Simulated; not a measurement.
## Moving the knobs of a GW run on Ge2MoN4 (MoSi2N4-type monolayer)

Aim: change settings of a G0W0 run on Ge2MoN4 (MoSi2N4-type monolayer) and see what moves.

Method: G0W0 on LDA, plane waves, PAW; PAW set soft_1.

In doubt: GW ran without a cut-off Coulomb interaction for the vacuum (step 5), so the values of those runs are not to be relied on.

### 1. Set-up

The cell holds 7 atoms: 1 Mo, 4 N and 2 Ge. Cell: a = 2.974 Å, b = 2.974 Å, c = 37.700 Å, α = 90.0°, β = 90.0°, γ = 120.0°. Vacuum lies along c.

Structure file:

```xyz
7
Lattice="2.9743 0.0000 0.0000 -1.4872 2.5759 0.0000 0.0000 0.0000 37.7000" Properties=species:S:1:pos:R:3
Mo    0.0000    0.0000   18.8500
N     0.0000    1.7172   20.0456
N     0.0000    1.7172   17.6544
Ge    0.0000    1.7172   21.8912
Ge    0.0000    1.7172   15.8088
N     1.4872    0.8586   22.4851
N     1.4872    0.8586   15.2149
```

The structure was relaxed with LDA. The runs that relaxed it are not among those shown. The Coulomb interaction is cut off across the vacuum.

### 2. The base run: 6×6×1 mesh, 159 empty bands, screening to 39 eV, PAW set soft_1 files

Now the one-shot GW correction: screening in the RPA, then the self-energy of the levels asked for. This step takes PAW set soft_1 files.

Contents of input.yaml:

```yaml
crystal:
  lattice:
    - [2.9743497379, 0.0, 0.0]
    - [-1.4871748689, 2.5758624327, 0.0]
    - [0.0, 0.0, 37.7]
  atoms:
    - { symbol: Mo, position: [0.0, 0.0, 0.5] }
    - { symbol: "N", position: [0.3333333333, 0.6666666667, 0.5317146755] }
    - { symbol: "N", position: [0.3333333333, 0.6666666667, 0.4682853245] }
    - { symbol: Ge, position: [0.3333333333, 0.6666666667, 0.5806690192] }
    - { symbol: Ge, position: [0.3333333333, 0.6666666667, 0.4193309808] }
    - { symbol: "N", position: [0.6666666667, 0.3333333333, 0.5964224723] }
    - { symbol: "N", position: [0.6666666667, 0.3333333333, 0.4035775277] }
  periodic: [true, true, false]
kpoints:
  mp_grid: { grid: [6, 6, 1] }
hamiltonian:
  xc: lda
  pseudopotentials: { kind: paw, paw: { folder: soft_1 }, xc_functional: pbe }
scf:
  occupations: { method: fixed }
gw:
  n_empty_bands: 159
  ecut_chi: 39.0
  qp_bands: [v2, c2]
  qp_kpoints: band_edges
  screening: { model: contour_deformation }
```

Started as:

```bash
> dft run input.yaml --threads 4 --pin off --max-ram 17510MiB --backend cpu --events-out ev --progress --plain --runs-dir out
```

Numbers of over 12 decimals in the logs are rounded to 6 here.

Output:

```text
Engine: dft, aarch64-unknown-linux-gnu
Pseudopotentials: kind: paw
Pseudopotential: Mo, paw, valence charge 14, recommended cutoff 420 eV (normal), soft_1/Mo.paw
Pseudopotential: N, paw, valence charge 5, recommended cutoff 420 eV (normal), soft_1/N.paw
Pseudopotential: Ge, paw, valence charge 14, recommended cutoff 420 eV (normal), soft_1/Ge.paw
Functional definition: SPW92
  exchange = slater_x
  correlation = pw_c
Crystal: 7 atoms, lattice volume = 288.839 Å³
Basis set: ecut = 420 eV, 5513 PW (Γ)
Bands: 38, of which v1, the nominal top of the filled ones, is band 31 counted from 1 (30 counted from 0)
Symmetry: 12 space group operations
Space group: P-6m2 (ITA 187), of the structure as read, at distance tolerance 6.6e-5 Å
k-points: 7 of 36 (time reversal used)
Non-local potential: Mo, projectors of the file, l = 0: 3, l = 1: 2, l = 2: 2, l = 3: 1
Non-local potential: N, projectors of the file, l = 0: 2, l = 1: 2, l = 2: 1
Non-local potential: Ge, projectors of the file, l = 0: 2, l = 1: 2, l = 2: 3, l = 3: 1
PAW form: soft (Blöchl's): semilocal exchange-correlation on the pseudo side does not see the compensation charge
PAW frozen core: Mo, regenerated for the run's functional, and the local potential with it (the file was generated under x = pbe(κ = 0.804, μ = 0.219515), c = pbe(β = 0.066725))
PAW frozen core: N, regenerated for the run's functional, and the local potential with it (the file was generated under x = pbe(κ = 0.804, μ = 0.219515), c = pbe(β = 0.066725))
PAW frozen core: Ge, regenerated for the run's functional, and the local potential with it (the file was generated under x = pbe(κ = 0.804, μ = 0.219515), c = pbe(β = 0.066725))
PAW one-centre angular grid: Mo, 590 points (default); XC on 64 Gauss nodes
PAW one-centre angular grid: N, 110 points (default); XC on 64 Gauss nodes
PAW one-centre angular grid: Ge, 590 points (default); XC on 64 Gauss nodes
Initial density: superposition of atomic densities (neutral atoms: chi_scale 0, normalization atom)
Initial wavefunctions: pseudopotential atomic-orbital guess
Functional: x = slater, c = lda
SCF iter   1: F=—  HF=-14781.402690 eV  |F-HF|=—  |Δ(HF+E_count)|=         —  Δρ=9.99e-2  dr2=3.38e1  ethr=3.10e-3  ⟨swp⟩=7.1  Hψ=1374  notcnv=0  defer=32
preconditioner: auto → Resta (q_TF=auto, 2.111 Å⁻¹)  ε∞=1.8  [insulator: Δε(μ)=1.287 eV  Ē_g=18.395 eV  n_scr=24 (ndim 8)  ℏωp=16.1 eV  f_vac=0.716  ε∞_Penn≈1.8  vacuum switching on, ρ_ref=2.5e-2 e/Å³]
SCF iter   2: F=—  HF=-14775.587428 eV  |F-HF|=—  |Δ(HF+E_count)|=    5.82e0  Δρ=7.08e-2  dr2=2.40e1  ethr=3.10e-3  ⟨swp⟩=5.7  Hψ=897  notcnv=0  defer=33
SCF iter   3: F=—  HF=-14772.894861 eV  |F-HF|=—  |Δ(HF+E_count)|=    2.69e0  Δρ=2.34e-2  dr2=2.62e0  ethr=3.10e-3  ⟨swp⟩=4.9  Hψ=738  notcnv=0  defer=33
[...]
k-point 2: bands = [... 27 lower, -8.8914, -8.6200, -7.8288, -7.0096, -3.2602, -3.2140, -2.9301, -2.0709, ... 3 higher]
  k-point 6: bands = [... 27 lower, -8.6975, -8.3736, -8.1526, -6.4291, -4.6960, -2.3246, -1.5658, -0.9787, ... 3 higher]
--- G₀W₀: contour deformation, 7 samples at zero and on the imaginary axis and 2 off it, 36 q-points, 159 empty bands' worth ---
  eigenvalues of the whole cell's RPA ε∞ on this k-mesh (on a slab, of 1 + 4πα/V) = 1.2125, 3.5848, 3.5848; static W/v taken at q = 0 is 0.452710
  gw.qp_kpoints: band_edges: 6 of 7 stored k-points solved, in 1 pass; an edge of the gap read off the rows below is read off those points alone
    valence top: of the k-points left out ik 4 came nearest to being solved in a further pass, in band 31 (counted from 1, as in the quasiparticle table): it holds the edge there only if its correction is more favourable than any solved in that band by at least 1.253 eV; those differ by 0.268 eV
    conduction bottom: of the k-points left out ik 4 came nearest to being solved in a further pass, in band 32 (counted from 1, as in the quasiparticle table): it holds the edge there only if its correction is more favourable than any solved in that band by at least 1.168 eV; those differ by 0.275 eV
  `?` marks the rows in doubt; gw_qp.tsv's column doubts and the gw_qp event give each row's grounds
    ik  band        ε_KS         Σx   Σc(E_QP)       V_xc       Z   E_QP_lin       E_QP  E_QP is
     0    30     -7.7135   -21.3735     3.3793   -18.0931  0.7616    -7.6150    -7.6146  root
     0    31     -5.7174   -20.1942     0.9936   -19.9092  0.7570    -5.0162    -5.0089  root
     0    32     -3.3894   -12.9104    -3.7376   -18.0437  0.7741    -1.9055    -1.9937  root
     0    33     -3.3231   -12.3810    -3.8923   -17.7138  0.7809    -1.7812    -1.8825  root ?
     1    30     -7.5947   -21.9496     3.4923   -18.6341  0.7518    -7.4185    -7.4179  root
     1    31     -6.1804   -20.8403     1.5856   -19.8725  0.7481    -5.5694    -5.5626  root
     1    32     -3.5280   -13.7564    -3.7324   -18.8733  0.7623    -2.0523    -2.1436  root
     1    33     -3.1948   -13.8598    -4.4273   -19.7114  0.7580    -1.6672    -1.7705  root ?
     2    30     -7.8288   -21.8273     3.6934   -18.2067  0.7449    -7.7562    -7.7560  root
     2    31     -7.0096   -20.1803     1.8225   -18.8530  0.7416    -6.5199    -6.5144  root
     2    32     -3.2602   -15.1645    -3.9611   -20.5399  0.7457    -1.7324    -1.8460  root ?
     2    33     -3.2140   -16.2245    -4.2590   -21.9682  0.7380    -1.5997    -1.7293  root ?
[...]
3    33     -3.1721   -16.9191    -4.5829   -23.0257  0.7332    -1.5056    -1.6485  root ?
[...]
5    31     -6.9366   -20.5627     1.6521   -19.5069  0.7441    -6.3469    -6.3404  root
     5    32     -3.7466   -16.9133    -3.6799   -22.0514  0.7382    -2.1769    -2.2884  root ?
     5    33     -2.6814   -16.1807    -4.6851   -22.3492  0.7311    -1.0511    -1.1980  root ?
     6    30     -8.1526   -21.3876     3.8132   -17.4427  0.7378    -8.2845    -8.2843  root
     6    31     -6.4291   -20.6598     1.1632   -20.2328  0.7511    -5.7013    -5.6929  root
     6    32     -4.6960   -17.0088    -2.8997   -21.3226  0.7461    -3.2177    -3.2820  root
     6    33     -2.3246   -15.6733    -4.8272   -21.9759  0.7320    -0.6954    -0.8492  root ?
[key lines of the parts left out:]
SCF converged after 11 iterations
Free energy (F): -14772.405742 eV
Fermi energy:    -5.717392 eV
```

Elapsed: 98 s, on 4 threads of Arm Neoverse N1, shared host; peak memory 1.5 GiB.

This step gave:

```
bands summed                                 : 190
plane waves in the screening matrix          : 189
q-points in the mesh                         : 36
G0W0 gap on the mesh                         : 1.727 eV
k of the valence top                         : 0, 0, 0
k of the conduction bottom                   : 0.3333, 0.3333, 0
starting gap on the mesh                     : 1.021 eV
Z at the valence top                         : 0.7570
Z at the conduction bottom                   : 0.7461
least direct G0W0 gap on the computed points : 2.411 eV
```

The gap on the mesh goes from 1.02 eV to 1.73 eV, a correction of +0.71 eV. Between the two edge states, bare exchange in place of the xc potential would open the gap by 4.60 eV, and correlation takes back 3.89 eV.

### 3. Variant: frequency model

Edit input.yaml of step 2 so:

```diff
@@ -26,2 +26,2 @@
   qp_kpoints: band_edges
-  screening: { model: contour_deformation }
+  screening: { model: godby_needs }
```

Output:

```text
[...]
Crystal: 7 atoms, lattice volume = 288.839 Å³
Basis set: ecut = 420 eV, 5513 PW (Γ)
Bands: 38, of which v1, the nominal top of the filled ones, is band 31 counted from 1 (30 counted from 0)
[... 1 set-up line as in the run before ...]
[...]
k-points: 7 of 36 (time reversal used)
[...]
SCF iter   1: F=—  HF=-14781.402690 eV  |F-HF|=—  |Δ(HF+E_count)|=         —  Δρ=9.99e-2  dr2=3.38e1  ethr=3.10e-3  ⟨swp⟩=7.1  Hψ=1374  notcnv=0  defer=32
[...]
SCF iter  11: F=-14772.405742 eV  HF=-14772.405742 eV  |F-HF|=4.66e-10  |Δ(HF+E_count)|=   1.28e-9  Δρ=2.92e-6  dr2=1.48e-8  ethr=1.61e-10  ⟨swp⟩=21.1  Hψ=1541  notcnv=0
SCF 1 converged in 11 iterations: F = -14772.405742 eV  dr2 = 1.48e-8
[...]
NSCF: frozen V_eff on 7 k-points
G₀W₀ screening: q 1/7
[... further progress lines ...]
SCF converged after 11 iterations
Free energy (F): -14772.405742 eV
[...]
0    30     -7.7135   -21.3735     3.3848   -18.0931  0.8011    -7.6092    -7.6091  root
     0    31     -5.7174   -20.1942     1.0161   -19.9092  0.8075    -4.9882    -4.9863  root
     0    32     -3.3894   -12.9104    -3.5988   -18.0437  0.8188    -1.8414    -1.8549  root
     0    33     -3.3231   -12.3810    -3.7560   -17.7138  0.8205    -1.7318    -1.7462  root
     1    30     -7.5947   -21.9496     3.5131   -18.6341  0.7989    -7.3973    -7.3970  root
     1    31     -6.1804   -20.8403     1.5982   -19.8725  0.8025    -5.5514    -5.5500  root
     1    32     -3.5280   -13.7564    -3.5653   -18.8733  0.8116    -1.9636    -1.9765  root
     1    33     -3.1948   -13.8598    -4.2618   -19.7114  0.8091    -1.5910    -1.6050  root
[...]
6    30     -8.1526   -21.3876     3.7835   -17.4427  0.7931    -8.3142    -8.3140  root
     6    31     -6.4291   -20.6598     1.1712   -20.2328  0.7995    -5.6872    -5.6849  root
     6    32     -4.6960   -17.0088    -2.7380   -21.3226  0.8012    -3.1113    -3.1203  root
     6    33     -2.3246   -15.6733    -4.4923   -21.9759  0.8062    -0.4898    -0.5143  root
[key lines of the parts left out:]
Fermi energy:    -5.717392 eV
```

The job ended after 92 s (4 threads; peak memory 1.5 GiB).

The G0W0 gap on the mesh is 1.866 eV.

Against the base:

```tsv
setting	base	variant
frequency model	contour deformation	plasmon pole
```

```tsv
quantity	variant	base
starting gap on the mesh	1.021	1.021
G0W0 gap on the mesh	1.866	1.727
least direct G0W0 gap on the computed points	2.565	2.411
Z at the valence top	0.807	0.757
Z at the conduction bottom	0.801	0.746
```

### 4. Variant: taller cell

The cell differs from the one that the last finished run ended in (c 37.700 → 49.700 Å).

Contents of input.yaml:

```yaml
crystal:
  lattice:
    - [2.9743497379, 0.0, 0.0]
    - [-1.4871748689, 2.5758624327, 0.0]
    - [0.0, 0.0, 49.7]
  atoms:
    - { symbol: Mo, position: [0.0, 0.0, 0.5] }
    - { symbol: "N", position: [0.3333333333, 0.6666666667, 0.5240572086] }
    - { symbol: "N", position: [0.3333333333, 0.6666666667, 0.4759427914] }
    - { symbol: Ge, position: [0.3333333333, 0.6666666667, 0.56119159] }
    - { symbol: Ge, position: [0.3333333333, 0.6666666667, 0.43880841] }
    - { symbol: "N", position: [0.6666666667, 0.3333333333, 0.5731413924] }
    - { symbol: "N", position: [0.6666666667, 0.3333333333, 0.4268586076] }
  periodic: [true, true, false]
kpoints:
  mp_grid: { grid: [6, 6, 1] }
hamiltonian:
  xc: lda
  pseudopotentials: { kind: paw, paw: { folder: soft_1 }, xc_functional: pbe }
scf:
  occupations: { method: fixed }
gw:
  n_empty_bands: 210
  ecut_chi: 39.0
  qp_bands: [v2, c2]
  qp_kpoints: band_edges
  screening: { model: contour_deformation }
```

Output:

```text
[...]
Crystal: 7 atoms, lattice volume = 380.777 Å³
Basis set: ecut = 420 eV, 7271 PW (Γ)
Bands: 38, of which v1, the nominal top of the filled ones, is band 31 counted from 1 (30 counted from 0)
[... 1 set-up line as in the run before ...]
[...]
k-points: 7 of 36 (time reversal used)
[...]
SCF iter   1: F=—  HF=-14781.403171 eV  |F-HF|=—  |Δ(HF+E_count)|=         —  Δρ=8.70e-2  dr2=3.38e1  ethr=3.10e-3  ⟨swp⟩=7.3  Hψ=1420  notcnv=0  defer=33
[...]
SCF iter  11: F=-14772.405794 eV  HF=-14772.405794 eV  |F-HF|=1.50e-8  |Δ(HF+E_count)|=   6.80e-8  Δρ=1.98e-6  dr2=2.32e-8  ethr=1.61e-10  ⟨swp⟩=22.3  Hψ=1622  notcnv=0
SCF 1 converged in 11 iterations: F = -14772.405794 eV  dr2 = 2.32e-8
[...]
G₀W₀ screening: q 1/7
[... further progress lines ...]
SCF converged after 11 iterations
Free energy (F): -14772.405794 eV
[...]
Internal energy: -14772.405794 eV  (E = F + TS)
[...]
2    30     -7.8289   -21.8273     3.6916   -18.2067  0.7448    -7.7581    -7.7578  root
     2    31     -7.0097   -20.1803     1.8175   -18.8530  0.7416    -6.5247    -6.5193  root
     2    32     -3.2602   -15.1644    -3.9645   -20.5398  0.7457    -1.7368    -1.8494  root ?
     2    33     -3.2140   -16.2245    -4.2608   -21.9682  0.7380    -1.6022    -1.7311  root ?
[...]
3    33     -3.1722   -16.9191    -4.5835   -23.0257  0.7333    -1.5067    -1.6491  root ?
[...]
5    31     -6.9366   -20.5627     1.6483   -19.5069  0.7441    -6.3507    -6.3442  root
     5    32     -3.7466   -16.9133    -3.6833   -22.0514  0.7382    -2.1814    -2.2918  root ?
     5    33     -2.6814   -16.1807    -4.6802   -22.3492  0.7300    -1.0561    -1.1931  root ?
     6    30     -8.1527   -21.3877     3.8122   -17.4428  0.7378    -8.2856    -8.2854  root
     6    31     -6.4291   -20.6597     1.1608   -20.2328  0.7512    -5.7037    -5.6953  root
     6    32     -4.6960   -17.0088    -2.9050   -21.3226  0.7461    -3.2236    -3.2872  root
     6    33     -2.3247   -15.6732    -4.8294   -21.9759  0.7321    -0.6986    -0.8514  root ?
[key lines of the parts left out:]
Fermi energy:    -5.717405 eV
```

Elapsed: 3 min, on 4 threads; peak memory 2.4 GiB; 11 min of CPU time.

The G0W0 gap on the mesh is 1.727 eV.

Against the base:

```tsv
setting	base	variant
empty bands	159	210
cell height (Å)	37.7	49.7
```

```tsv
quantity	variant	base
starting gap on the mesh	1.021	1.021
G0W0 gap on the mesh	1.727	1.727
least direct G0W0 gap on the computed points	2.408	2.411
Z at the valence top	0.757	0.757
Z at the conduction bottom	0.746	0.746
```

### 5. Variant: repeated sheets, Coulomb interaction not cut

The cell differs from the one that the last finished run ended in (c 49.700 → 23.200 Å).

Contents of input.yaml:

```yaml
crystal:
  lattice:
    - [2.9743497379, 0.0, 0.0]
    - [-1.4871748689, 2.5758624327, 0.0]
    - [0.0, 0.0, 23.2]
  atoms:
    - { symbol: Mo, position: [0.0, 0.0, 0.5] }
    - { symbol: "N", position: [0.3333333333, 0.6666666667, 0.5515363477] }
    - { symbol: "N", position: [0.3333333333, 0.6666666667, 0.4484636523] }
    - { symbol: Ge, position: [0.3333333333, 0.6666666667, 0.6310871562] }
    - { symbol: Ge, position: [0.3333333333, 0.6666666667, 0.3689128438] }
    - { symbol: "N", position: [0.6666666667, 0.3333333333, 0.6566865174] }
    - { symbol: "N", position: [0.6666666667, 0.3333333333, 0.3433134826] }
  periodic: [true, true, true]
kpoints:
  mp_grid: { grid: [6, 6, 1] }
hamiltonian:
  xc: lda
  pseudopotentials: { kind: paw, paw: { folder: soft_1 }, xc_functional: pbe }
scf:
  occupations: { method: fixed }
gw:
  n_empty_bands: 98
  ecut_chi: 39.0
  qp_bands: [v2, c2]
  qp_kpoints: band_edges
  screening: { model: contour_deformation }
```

Output:

```text
[...]
Crystal: 7 atoms, lattice volume = 177.747 Å³
Basis set: ecut = 420 eV, 3401 PW (Γ)
Bands: 38, of which v1, the nominal top of the filled ones, is band 31 counted from 1 (30 counted from 0)
[... 1 set-up line as in the run before ...]
[...]
k-points: 7 of 36 (time reversal used)
[...]
SCF iter   1: F=—  HF=-14781.404327 eV  |F-HF|=—  |Δ(HF+E_count)|=         —  Δρ=1.27e-1  dr2=3.37e1  ethr=3.10e-3  ⟨swp⟩=6.3  Hψ=1127  notcnv=0  defer=28
[...]
SCF iter  13: F=-14772.405921 eV  HF=-14772.405921 eV  |F-HF|=1.07e-8  |Δ(HF+E_count)|=   3.58e-8  Δρ=1.94e-6  dr2=1.16e-8  ethr=1.61e-10  ⟨swp⟩=13.1  Hψ=1052  notcnv=0
SCF 1 converged in 13 iterations: F = -14772.405921 eV  dr2 = 1.16e-8
[...]
G₀W₀ screening: q 1/7
[... further progress lines ...]
SCF converged after 13 iterations
Free energy (F): -14772.405921 eV
[...]
Internal energy: -14772.405921 eV  (E = F + TS)
[...]
2    30      0.1858   -21.8640     3.8021   -18.2067  0.7459     0.3300     0.3306  root
     2    31      1.0049   -20.2000     1.9579   -18.8531  0.7429     1.6081     1.6159  root
     2    32      4.7543   -15.1377    -3.9400   -20.5401  0.7471     6.3362     6.2168  root ?
     2    33      4.8005   -16.2157    -4.2147   -21.9682  0.7396     6.4760     6.3382  root ?
[...]
3    33      4.8423   -16.9163    -4.5280   -23.0257  0.7348     6.5775     6.4236  root ?
[...]
5    31      1.0779   -20.5793     1.7910   -19.5069  0.7455     1.7877     1.7964  root
     5    32      4.2679   -16.9031    -3.6421   -22.0514  0.7396     5.8911     5.7742  root ?
     5    33      5.3331   -16.1662    -4.6471   -22.3492  0.7326     7.0268     6.8691  root ?
     6    30     -0.1380   -21.4073     3.9158   -17.4429  0.7391    -0.1867    -0.1867  root
     6    31      1.5854   -20.6731     1.3073   -20.2328  0.7526     2.4418     2.4524  root
     6    32      3.3185   -17.0063    -2.8579   -21.3226  0.7475     4.8417     4.7769  root
     6    33      5.6899   -15.6530    -4.7967   -21.9760  0.7336     7.3811     7.2163  root ?
[key lines of the parts left out:]
Fermi energy:    2.297200 eV
```

Run time: 37 s. Hardware: 4 threads; peak memory 0.84 GiB; 2.3 min of CPU time.

Against the base:

```tsv
setting	base	variant
empty bands	159	98
cell height (Å)	37.7	23.2
Coulomb cut-off	across the vacuum	none
```

```tsv
quantity	variant	base
starting gap on the mesh	1.021	1.021
G0W0 gap on the mesh	1.680	1.727
least direct G0W0 gap on the computed points	2.324	2.411
Z at the valence top	0.758	0.757
Z at the conduction bottom	0.748	0.746
```

### 6. What came out

```json
{"base": "1.73 eV, 98 s", "frequency model": "1.87 eV, 92 s", "taller cell": "1.73 eV, 3 min", "repeated sheets, Coulomb interaction not cut": "1.68 eV, 37 s"}
```

**Reading.** Frequency model: the gap moves by +0.14 eV. Taller cell: the gap moves by +0.00 eV. The variant differs from the base in empty bands and cell height together, so the change can't be laid to one of them. Repeated sheets, Coulomb interaction not cut: the gap moves by −0.05 eV and the time by a factor of 0.38; such settings are too crude to quote. The variant differs from the base in empty bands, cell height and Coulomb cut-off together, so the change can't be laid to one of them. All runs here use a coarse mesh and modest cutoffs; they test settings and are not final values. Mesh or cutoff lie under what a gap needs, so these runs test behaviour and cost; their gaps are not to be quoted. The mesh in the plane is coarse for a sheet; gap and any exciton binding can still move on denser ones. The many-body steps are scalar-relativistic: spin-orbit coupling is not in them.

[Paths, hosts, dates, memory and timing lines, banners, echoed tables and standing remarks are left out of the program output.]

[Logs are printed without paths, hosts, clocks, repeated set-up lines and the standing remarks that a program may print on its own settings, such as how far it seeks lower states.]

[Runs of the session that timed out or met a known fault of the program may be left out.]

[Cells called generated may have been cut or substituted from an entry of the Crystallography Open Database or the Materials Project.]

[Hosts, paths, dates, database ids (printed as entryN), source tags and the programs' standing remarks are cut or masked in the printed files.]
